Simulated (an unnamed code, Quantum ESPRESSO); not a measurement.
# Mode couplings of MoW in the B2 ordering in a second program, part 3 of 7

Each step names its level of theory.

So far, highest frequency, solved or plainly interpolated (cm⁻¹): step 4 (phonons and couplings with ph.x: Fermi–Dirac smearing of …) 266. The relaxed cell has a = 3.172 Å (conventional setting).

The structure was built from a prototype and need not be the compound's stable phase.

## Step 5: Second program, ground state

Level of this step: DFT PBE, scalar-relativistic, plane waves, GBRV ultrasoft pseudopotentials (Quantum ESPRESSO).

ph.x needs a tightly converged ground state on the same k mesh; the cell is that of the step before.

Contents of pw.in:

```
 &control
    calculation='scf',
    prefix='x',
    outdir='./tmp',
    pseudo_dir='./pseudo',
    tprnfor=.true.,
    tstress=.true.,
 /
 &system
    ibrav=1,
    celldm(1)=5.99492599,
    nat=2,
    ntyp=2,
    ecutwfc=35.0,
    ecutrho=280.0,
    occupations='smearing',
    smearing='fd',
    degauss=0.00734986,
    nbnd=24,
 /
 &electrons
    conv_thr=1.0d-11,
    mixing_beta=0.5,
 /
ATOMIC_SPECIES
 Mo     95.9500  Mo.upf
 W     183.8400  W.upf
ATOMIC_POSITIONS crystal
 Mo     0.000000000   0.000000000   0.000000000
 W      0.500000000   0.500000000   0.500000000
K_POINTS automatic
 6 6 6 0 0 0
```

On the command line:

```bash
$ OMP_NUM_THREADS=1 mpirun -n 4 pw.x -nk 4 -in pw.in > pw.x.log
```

What it wrote:

```text
[banner, memory and clock lines left out]
Program PWSCF v.7.5

     G-vector sticks info

     bravais-lattice index     =            1
     lattice parameter (alat)  =       5.9949  a.u.
     unit-cell volume          =     215.4525 (a.u.)^3
     number of atoms/cell      =            2
     number of atomic types    =            2
     number of electrons       =        28.00
     number of Kohn-Sham states=           24
     kinetic-energy cutoff     =      35.0000  Ry
     charge density cutoff     =     280.0000  Ry
     scf convergence threshold =      1.0E-11
     mixing beta               =       0.5000
     number of iterations used =            8  plain     mixing
     Exchange-correlation= SLA  PW   PBE  PBE
                           (   1   4   3   4   0   0   0)

     celldm(1)=   5.994926  celldm(2)=   0.000000  celldm(3)=   0.000000
     celldm(4)=   0.000000  celldm(5)=   0.000000  celldm(6)=   0.000000

     crystal axes: (cart. coord. in units of alat)
               a(1) = (   1.000000   0.000000   0.000000 )
               a(2) = (   0.000000   1.000000   0.000000 )
               a(3) = (   0.000000   0.000000   1.000000 )

     reciprocal axes: (cart. coord. in units 2 pi/alat)
               b(1) = (  1.000000  0.000000  0.000000 )
               b(2) = (  0.000000  1.000000  0.000000 )
               b(3) = (  0.000000  0.000000  1.000000 )

     PseudoPot. # 1 for Mo read from file:
     ./pseudo/Mo.upf
     Pseudo is Ultrasoft + core correction, Zval = 14.0
     Using radial grid of  889 points,  6 beta functions with:
                l(1) =   0
                l(2) =   0
                l(3) =   1
                l(4) =   1
                l(5) =   2
                l(6) =   2
     Q(r) pseudized with  6 coefficients,  rinner =    1.000   1.000   1.000
                                                       1.000   1.000

     PseudoPot. # 2 for W  read from file:
     ./pseudo/W.upf
     Pseudo is Ultrasoft + core correction, Zval = 14.0
     Using radial grid of  923 points,  8 beta functions with:
                l(1) =   0
                l(2) =   0
                l(3) =   0
                l(4) =   1
                l(5) =   1
                l(6) =   2
                l(7) =   2
                l(8) =   3
     Q(r) pseudized with  6 coefficients,  rinner =    1.350   1.350   1.350
                                                       1.350   1.350   1.350
                                                       1.350

     atomic species   valence    mass     pseudopotential
     Mo               14.00    95.95000     Mo( 1.00)
     W                14.00   183.84000     W ( 1.00)

     48 Sym. Ops., with inversion, found

   Cartesian axes

     site n.     atom                  positions (alat units)
         1        Mo     tau(   1) = (   0.0000000   0.0000000   0.0000000  )
         2        W      tau(   2) = (   0.5000000   0.5000000   0.5000000  )

     number of k points=    20  Fermi-Dirac smearing, width (Ry)=  0.0073
                       cart. coord. in units 2pi/alat
        k(    1) = (   0.0000000   0.0000000   0.0000000), wk =   0.0092593
        k(    2) = (   0.0000000   0.0000000   0.1666667), wk =   0.0555556
        k(    3) = (   0.0000000   0.0000000   0.3333333), wk =   0.0555556
        k(    4) = (   0.0000000   0.0000000  -0.5000000), wk =   0.0277778
        k(    5) = (   0.0000000   0.1666667   0.1666667), wk =   0.1111111
        k(    6) = (   0.0000000   0.1666667   0.3333333), wk =   0.2222222
        k(    7) = (   0.0000000   0.1666667  -0.5000000), wk =   0.1111111
        k(    8) = (   0.0000000   0.3333333   0.3333333), wk =   0.1111111
        k(    9) = (   0.0000000   0.3333333  -0.5000000), wk =   0.1111111
        k(   10) = (   0.0000000  -0.5000000  -0.5000000), wk =   0.0277778
        k(   11) = (   0.1666667   0.1666667   0.1666667), wk =   0.0740741
        k(   12) = (   0.1666667   0.1666667   0.3333333), wk =   0.2222222
        k(   13) = (   0.1666667   0.1666667  -0.5000000), wk =   0.1111111
        k(   14) = (   0.1666667   0.3333333   0.3333333), wk =   0.2222222
        k(   15) = (   0.1666667   0.3333333  -0.5000000), wk =   0.2222222
        k(   16) = (   0.1666667  -0.5000000  -0.5000000), wk =   0.0555556
        k(   17) = (   0.3333333   0.3333333   0.3333333), wk =   0.0740741
        k(   18) = (   0.3333333   0.3333333  -0.5000000), wk =   0.1111111
        k(   19) = (   0.3333333  -0.5000000  -0.5000000), wk =   0.0555556
        k(   20) = (  -0.5000000  -0.5000000  -0.5000000), wk =   0.0092593

     Dense  grid:    17071 G-vectors     FFT dimensions: (  32,  32,  32)

     Smooth grid:     6031 G-vectors     FFT dimensions: (  24,  24,  24)

     Initial potential from superposition of free atoms

     starting charge      27.8986, renormalised to      28.0000

     negative rho (up, down):  6.303E-02 0.000E+00
     Starting wfcs are   26 randomized atomic wfcs

     Self-consistent Calculation

     iteration #  1     ecut=    35.00 Ry     beta= 0.50
     Davidson diagonalization with overlap
     ethr =  1.00E-02,  avg # of iterations =  4.5

     Threshold (ethr) on eigenvalues was too large:
     Diagonalizing with lowered threshold

     Davidson diagonalization with overlap
     ethr =  5.06E-04,  avg # of iterations =  2.3

     negative rho (up, down):  6.287E-02 0.000E+00

     total energy              =    -298.43900832 Ry
     estimated scf accuracy    <       0.14388453 Ry

     iteration #  2     ecut=    35.00 Ry     beta= 0.50
     Davidson diagonalization with overlap
     ethr =  5.14E-04,  avg # of iterations =  2.0

     negative rho (up, down):  6.348E-02 0.000E+00

     total energy              =    -298.41880232 Ry
     estimated scf accuracy    <       0.29841547 Ry

     iteration #  3     ecut=    35.00 Ry     beta= 0.50
     Davidson diagonalization with overlap
     ethr =  5.14E-04,  avg # of iterations =  1.4

     negative rho (up, down):  6.389E-02 0.000E+00

     total energy              =    -298.46952556 Ry
     estimated scf accuracy    <       0.05475174 Ry

     iteration #  4     ecut=    35.00 Ry     beta= 0.50
     Davidson diagonalization with overlap
     ethr =  1.96E-04,  avg # of iterations =  1.8

     negative rho (up, down):  6.429E-02 0.000E+00

     total energy              =    -298.47539562 Ry
     estimated scf accuracy    <       0.00044913 Ry

     iteration #  5     ecut=    35.00 Ry     beta= 0.50
     Davidson diagonalization with overlap
     ethr =  1.60E-06,  avg # of iterations =  3.4

     negative rho (up, down):  6.432E-02 0.000E+00

     total energy              =    -298.47542309 Ry
     estimated scf accuracy    <       0.00003377 Ry

     iteration #  6     ecut=    35.00 Ry     beta= 0.50
     Davidson diagonalization with overlap
     ethr =  1.21E-07,  avg # of iterations =  2.0

     negative rho (up, down):  6.431E-02 0.000E+00

     total energy              =    -298.47543096 Ry
     estimated scf accuracy    <       0.00000031 Ry

     iteration #  7     ecut=    35.00 Ry     beta= 0.50
     Davidson diagonalization with overlap
     ethr =  1.10E-09,  avg # of iterations =  3.6

     negative rho (up, down):  6.430E-02 0.000E+00

     total energy              =    -298.47543108 Ry
     estimated scf accuracy    <       0.00000010 Ry

     iteration #  8     ecut=    35.00 Ry     beta= 0.50
     Davidson diagonalization with overlap
     ethr =  3.65E-10,  avg # of iterations =  1.1

     negative rho (up, down):  6.430E-02 0.000E+00

     total energy              =    -298.47543110 Ry
     estimated scf accuracy    <          7.2E-11 Ry

     iteration #  9     ecut=    35.00 Ry     beta= 0.50
     Davidson diagonalization with overlap
     ethr =  2.59E-13,  avg # of iterations =  4.5

     negative rho (up, down):  6.430E-02 0.000E+00

     total energy              =    -298.47543110 Ry
     estimated scf accuracy    <          1.4E-10 Ry

     iteration # 10     ecut=    35.00 Ry     beta= 0.50
     Davidson diagonalization with overlap
     ethr =  2.59E-13,  avg # of iterations =  2.0

     negative rho (up, down):  6.430E-02 0.000E+00

     total energy              =    -298.47543110 Ry
     estimated scf accuracy    <          1.1E-11 Ry

     iteration # 11     ecut=    35.00 Ry     beta= 0.50
     Davidson diagonalization with overlap
     ethr =  1.00E-13,  avg # of iterations =  1.8

     negative rho (up, down):  6.430E-02 0.000E+00

     End of self-consistent calculation

          k = 0.0000 0.0000 0.0000 (   739 PWs)   bands (ev):

   -52.5125 -39.3334 -16.6716 -16.6716 -16.6716 -13.2547 -13.2547 -13.2547
    13.2473  16.1599  16.1599  20.4074  20.4074  20.4074  23.5975  23.5975
    26.1700  26.1700  26.1700  30.2175  30.2175  30.2175  36.2872  36.2872

          k = 0.0000 0.0000 0.1667 (   755 PWs)   bands (ev):

   -52.5103 -39.3296 -16.7143 -16.6558 -16.6558 -13.3371 -13.2675 -13.2675
    13.8658  16.4929  16.6555  20.3708  20.3708  20.6893  22.7595  23.8954
    24.5444  24.5444  25.6186  28.6064  32.5261  32.5261  37.0571  37.3297

          k = 0.0000 0.0000 0.3333 (   767 PWs)   bands (ev):

   -52.5057 -39.3222 -16.7954 -16.6234 -16.6234 -13.4992 -13.2936 -13.2936
    15.4476  17.4699  17.5940  20.4796  20.4796  20.9269  21.5011  22.5050
    22.5050  24.3114  24.5558  26.1782  36.4918  36.4918  37.7719  38.4281

          k = 0.0000 0.0000-0.5000 (   756 PWs)   bands (ev):

   -52.5033 -39.3184 -16.8342 -16.6059 -16.6059 -13.5790 -13.3069 -13.3069
    16.8208  17.6349  18.9734  19.0513  20.9785  20.9785  21.2777  21.2777
    22.5199  23.0636  24.9304  25.1830  36.3126  36.5064  39.7293  39.7297

          k = 0.0000 0.1667 0.1667 (   754 PWs)   bands (ev):

   -52.5080 -39.3256 -16.7332 -16.6797 -16.6425 -13.3759 -13.2955 -13.2754
    14.4059  16.8155  17.1106  19.7719  20.1698  21.5553  22.9056  22.9735
    23.2424  23.6440  26.3598  29.8027  31.3882  33.4910  36.8716  38.1050

          k = 0.0000 0.1667 0.3333 (   758 PWs)   bands (ev):

   -52.5035 -39.3174 -16.8124 -16.6877 -16.6149 -13.4792 -13.3227 -13.2915
[...]
k = 0.0000 0.1667-0.5000 (   754 PWs)   bands (ev):

[...]
k = 0.0000 0.3333 0.3333 (   748 PWs)   bands (ev):

[...]
k = 0.0000 0.3333-0.5000 (   756 PWs)   bands (ev):

[...]
k = 0.0000-0.5000-0.5000 (   768 PWs)   bands (ev):

[...]
k = 0.1667 0.1667 0.1667 (   748 PWs)   bands (ev):

[...]
k = 0.1667 0.1667 0.3333 (   761 PWs)   bands (ev):

[...]
k = 0.1667 0.1667-0.5000 (   768 PWs)   bands (ev):

[...]
k = 0.1667 0.3333 0.3333 (   748 PWs)   bands (ev):

[...]
k = 0.1667 0.3333-0.5000 (   750 PWs)   bands (ev):

[...]
k = 0.1667-0.5000-0.5000 (   760 PWs)   bands (ev):

[...]
k = 0.3333 0.3333 0.3333 (   753 PWs)   bands (ev):

[...]
k = 0.3333 0.3333-0.5000 (   748 PWs)   bands (ev):

[...]
17.5529  17.8331  18.6609  18.7890  19.6577  19.6634  23.7585  24.0649
    24.1524  24.7498  29.5424  29.9170  30.9451  32.5427  34.0795  34.7805

          k = 0.3333-0.5000-0.5000 (   736 PWs)   bands (ev):

   -52.4882 -39.2836 -16.8313 -16.8313 -16.7482 -13.4979 -13.4979 -13.4677
    17.8882  18.1780  18.3591  18.3591  20.0936  20.0936  23.9505  24.0411
    24.5201  24.8931  29.2148  30.8575  30.8575  31.7184  34.3001  34.7376

          k =-0.5000-0.5000-0.5000 (   720 PWs)   bands (ev):

   -52.4860 -39.2787 -16.8003 -16.8003 -16.8003 -13.5297 -13.5297 -13.5297
    18.8538  18.8538  18.8538  19.0105  19.0105  19.0105  24.0727  24.0727
    24.9338  24.9338  28.3534  30.9358  32.7205  32.7205  32.7205  34.0840

     the Fermi energy is    21.6880 ev

!    total energy              =    -298.47543110 Ry
     estimated scf accuracy    <          8.3E-14 Ry
     smearing contrib. (-TS)   =      -0.00214194 Ry
     internal energy E=F+TS    =    -298.47328916 Ry

     The total energy is F=E-TS. E is the sum of the following terms:
     one-electron contribution =     -33.65631925 Ry
     hartree contribution      =      33.73828546 Ry
     xc contribution           =     -60.59076430 Ry
     ewald contribution        =    -237.96449107 Ry

     convergence has been achieved in  11 iterations

     negative rho (up, down):  6.430E-02 0.000E+00

     Forces acting on atoms (cartesian axes, Ry/au):

     atom    1 type  1   force =     0.00000000    0.00000000    0.00000000
     atom    2 type  2   force =     0.00000000    0.00000000    0.00000000

     Total force =     0.000000     Total SCF correction =     0.000000

     Computing stress (Cartesian axis) and pressure

     negative rho (up, down):  6.430E-02 0.000E+00
          total   stress  (Ry/bohr**3)                   (kbar)     P=      -23.32
  -0.00015855   0.00000000   0.00000000          -23.32        0.00        0.00
   0.00000000  -0.00015855   0.00000000            0.00      -23.32        0.00
   0.00000000   0.00000000  -0.00015855            0.00        0.00      -23.32

     XML data file, charge density, pseudopotentials, collected wavefunctions
```

Hardware: 4 MPI ranks of Arm Neoverse V1, shared host.

Numbers from this step:

```yaml
pressure: -2.332 GPa
```

With these potentials, mesh and smearing the cell is at -2.3 GPa; at this low cutoff most of that is Pulay stress.

(Continued in part 4 of 7.)

[Logs are printed without paths, hosts, clocks, repeated set-up lines and the standing remarks that a program may print on its own settings, such as how far it seeks lower states.]

[Hosts, paths, dates, database ids (printed as entryN), source tags and the programs' standing remarks are cut or masked in the printed files.]
